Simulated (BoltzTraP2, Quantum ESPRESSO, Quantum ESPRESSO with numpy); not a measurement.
# CsH (invented, NiAs type): deformation potentials from strained cells, part 2 of 2

Wanted: volume and shear deformation potentials of CsH (invented, NiAs type), with elastic constants from the same runs. The cell was relaxed beforehand at this level; its volume lies 5.4 % over that of the starting entry.

Quantum ESPRESSO 7.5; DFT PBEsol, scalar-relativistic, plane waves, PseudoDojo norm-conserving pseudopotentials.

So far. Step 6 (Ground state of the strained cell: uniform, -1 %): The run ends at a pressure of 0.34 GPa. Step 12 (Ground state of the strained cell: along z, +1 %): The run ends at a pressure of -0.12 GPa.

**14. Ground state of the strained cell: along z, -1 %**

The cell differs from the one that the last finished run ended in (c 7.755 → 7.602 Å).

Input file scf.in:

```
&control
   calculation = 'scf'
   prefix = 'x'
   outdir = './tmp'
   pseudo_dir = './pseudo'
   tprnfor = .true.
   tstress = .true.
/
&system
   ibrav = 0
   nat = 4
   ntyp = 2
   ecutwfc = 72.0
   occupations = 'fixed'
   nbnd = 12
/
&electrons
   conv_thr = 1.0d-10
   mixing_beta = 0.7
   electron_maxstep = 100
/
ATOMIC_SPECIES
 Cs    132.9055  Cs.upf
 H       1.0080  H.upf
CELL_PARAMETERS angstrom
     4.279858540    0.000000000    0.000000000
    -2.139929270    3.706466221    0.000000000
     0.000000000    0.000000000    7.601667213
ATOMIC_POSITIONS crystal
 Cs     0.000000000   0.000000000   0.000000000
 Cs     0.000000000   0.000000000   0.500000000
 H      0.333333333   0.666666667   0.250000000
 H      0.666666667   0.333333333   0.750000000
K_POINTS automatic
 6 6 4 0 0 0
```

Run with:

```console
$ OMP_NUM_THREADS=1 mpirun -n 4 pw.x -nk 4 -in scf.in > scf.out
```

Wall time 12 s (4 MPI ranks of Arm Neoverse V2, shared host); peak memory 0.19 GiB.

The run ends at a pressure of 0.14 GPa.

**15. Strained cell: along z, -1 %**

Input file bands.in:

```
&control
  verbosity = 'high'
   calculation = 'bands'
   prefix = 'x'
   outdir = './tmp'
   pseudo_dir = './pseudo'
/
&system
  nbnd = 17
   ibrav = 0
   nat = 4
   ntyp = 2
   ecutwfc = 72.0
   occupations = 'fixed'
/
&electrons
  diago_full_acc = .true.
  diago_thr_init = 1.0d-9
   conv_thr = 1.0d-10
   mixing_beta = 0.7
   electron_maxstep = 100
/
ATOMIC_SPECIES
 Cs    132.9055  Cs.upf
 H       1.0080  H.upf
CELL_PARAMETERS angstrom
     4.279858540    0.000000000    0.000000000
    -2.139929270    3.706466221    0.000000000
     0.000000000    0.000000000    7.601667213
ATOMIC_POSITIONS crystal
 Cs     0.000000000   0.000000000   0.000000000
 Cs     0.000000000   0.000000000   0.500000000
 H      0.333333333   0.666666667   0.250000000
 H      0.666666667   0.333333333   0.750000000
K_POINTS crystal
 7
   0.500000000  0.500000000  0.000000000 1
   0.000000000  0.500000000  0.000000000 1
   0.500000000  0.000000000  0.000000000 1
   0.000000000  0.000000000  0.000000000 1
   0.500000000  0.500000000  0.000000000 1
   0.000000000  0.500000000  0.000000000 1
   0.500000000  0.000000000  0.000000000 1
```

Run with:

```console
$ OMP_NUM_THREADS=1 mpirun -n 4 pw.x -nk 4 -in bands.in > bands.out
```

Elapsed: 5.2 s, on 4 MPI ranks; peak memory 0.19 GiB; 21 s of CPU time.

From the highest filled level of the list; bands 1 to 10 are filled. Levels at the listed points:

```
 k1   k2  k3  band 8 (eV)  band 9 (eV)  band 10 (eV)  band 11 (eV)  band 12 (eV)  band 13 (eV)
0.5  0.5   0       -7.557       -1.382             0         1.979         3.433          3.83
  0  0.5   0       -7.557       -1.382             0         1.979         3.433          3.83
0.5    0   0       -7.557       -1.382             0         1.979         3.433          3.83
  0    0   0       -7.666       -1.909       -0.1398         2.466         3.421         4.837
0.5  0.5   0       -7.557       -1.382             0         1.979         3.433          3.83
  0  0.5   0       -7.557       -1.382             0         1.979         3.433          3.83
0.5    0   0       -7.557       -1.382             0         1.979         3.433          3.83
```

**16. Deformation potentials**

Levels of different cells share no zero. Differences between bands need none; single edges are taken against the potential at the nuclei and a deep semicore band.

This step: DFT PBEsol, scalar-relativistic, plane waves, PseudoDojo norm-conserving pseudopotentials (Quantum ESPRESSO with numpy post-processing).

This step gave:

```yaml
modulus_for_uniform_scaling_voigt: 10.5 GPa
conduction_volume_potential: 1.72 eV, from the deepest semicore band
valence_volume_potential: -0.255 eV, from the deepest semicore band
longitudinal_constants: 17.4, 17.4, 33.3 GPa, along x, y and z of the run's Cartesian frame, ions relaxed
effective_acoustic_potentials: 1.75, 0.33 eV, electrons and holes, as the scattering model takes them: the volume part, with a shear part where a uniaxial potential or b and d were obtained; below cubic symmetry the r.m.s. over the strain directions that were run, each counted once
bulk_modulus: 10.1 GPa
volume_deformation_potential_of_the_gap: 1.976 eV, dE_gap/dlnV
pressure_coefficient_of_the_gap: -194.7 meV/GPa
```

Central differences at +-0.01; hydro per unit volume strain; mean over a degenerate set; potential at the nuclei: smooth potential under a Gaussian of 0.2 Å, mean over atoms; neither reference gives absolute potentials. Deformation, by row:

```
strain        band  point  kx (Å⁻¹)  ky (Å⁻¹)  kz (Å⁻¹)  dE/d(strain), from the electrostatic potential at the nuclei (eV)  the same from the deepest semicore band (eV)  lowest branch less the mean (eV)  highest branch less the mean (eV)
 hydro  conduction      M    -0.734     0.424         0                                                              1.815                                          1.72                                 -                                  -
 hydro  conduction      Γ         0         0         0                                                             -0.232                                        -0.326                                 -                                  -
 hydro     valence      M    -0.734     0.424         0                                                             -0.161                                        -0.255                                 -                                  -
    xx  conduction      M    -0.734     0.424         0                                                              1.739                                          1.75                                 -                                  -
    xx  conduction      M         0    -0.848         0                                                              1.474                                         1.484                                 -                                  -
    xx  conduction      Γ         0         0         0                                                              1.084                                         1.094                                 -                                  -
    xx     valence      M    -0.734     0.424         0                                                              -0.53                                         -0.52                                 -                                  -
    xx     valence      M         0    -0.848         0                                                              0.139                                         0.149                                 -                                  -
    zz  conduction      M    -0.734     0.424         0                                                              2.144                                         1.836                                 -                                  -
    zz  conduction      Γ         0         0         0                                                             -2.859                                        -3.166                                 -                                  -
    zz     valence      M    -0.734     0.424         0                                                              0.138                                        -0.169                                 -                                  -
```

One per cent more volume, by uniform scaling, moves the gap of 2.00 eV by +20 meV.

**17. Summary of results**

| Property | Result |
| --- | --- |
| modulus for uniform scaling (Voigt) | 10.5 GPa |
| conduction volume potential | 1.72 eV, from the deepest semicore band |
| valence volume potential | -0.255 eV, from the deepest semicore band |
| longitudinal constants | 17.4, 17.4, 33.3 GPa, along x, y and z of the run's Cartesian frame, ions relaxed |
| effective acoustic potentials | 1.75, 0.33 eV, electrons and holes, as the scattering model takes them: the volume part, with a shear part where a uniaxial potential or b and d were obtained; below cubic symmetry the r.m.s. over the strain directions that were run, each counted once |
| bulk modulus | 10.1 GPa |
| volume deformation potential of the gap | 1.976 eV, dE_gap/dlnV |
| pressure coefficient of the gap | -194.7 meV/GPa |

**Reading.** The gap changes by 1.98 eV per unit of uniform volume strain, and by -195 meV per GPa of hydrostatic pressure. Uniform shrinking of the cell narrows the gap. Differences between bands need no reference. Shifts of a single edge depend on the reference, and neither one used here is absolute. Spin–orbit coupling is left out, which can shift and split bands of the heavier elements. The structure was built on a prototype and is not known to exist; its stability against other structures was not tested.

[Launcher and loader lines and one remark on files are left out of these logs.]

[Logs are printed without paths, hosts, clocks, repeated set-up lines and the standing remarks that a program may print on its own settings, such as how far it seeks lower states.]

[Hosts, paths, dates, database ids (printed as entryN), source tags and the programs' standing remarks are cut or masked in the printed files.]
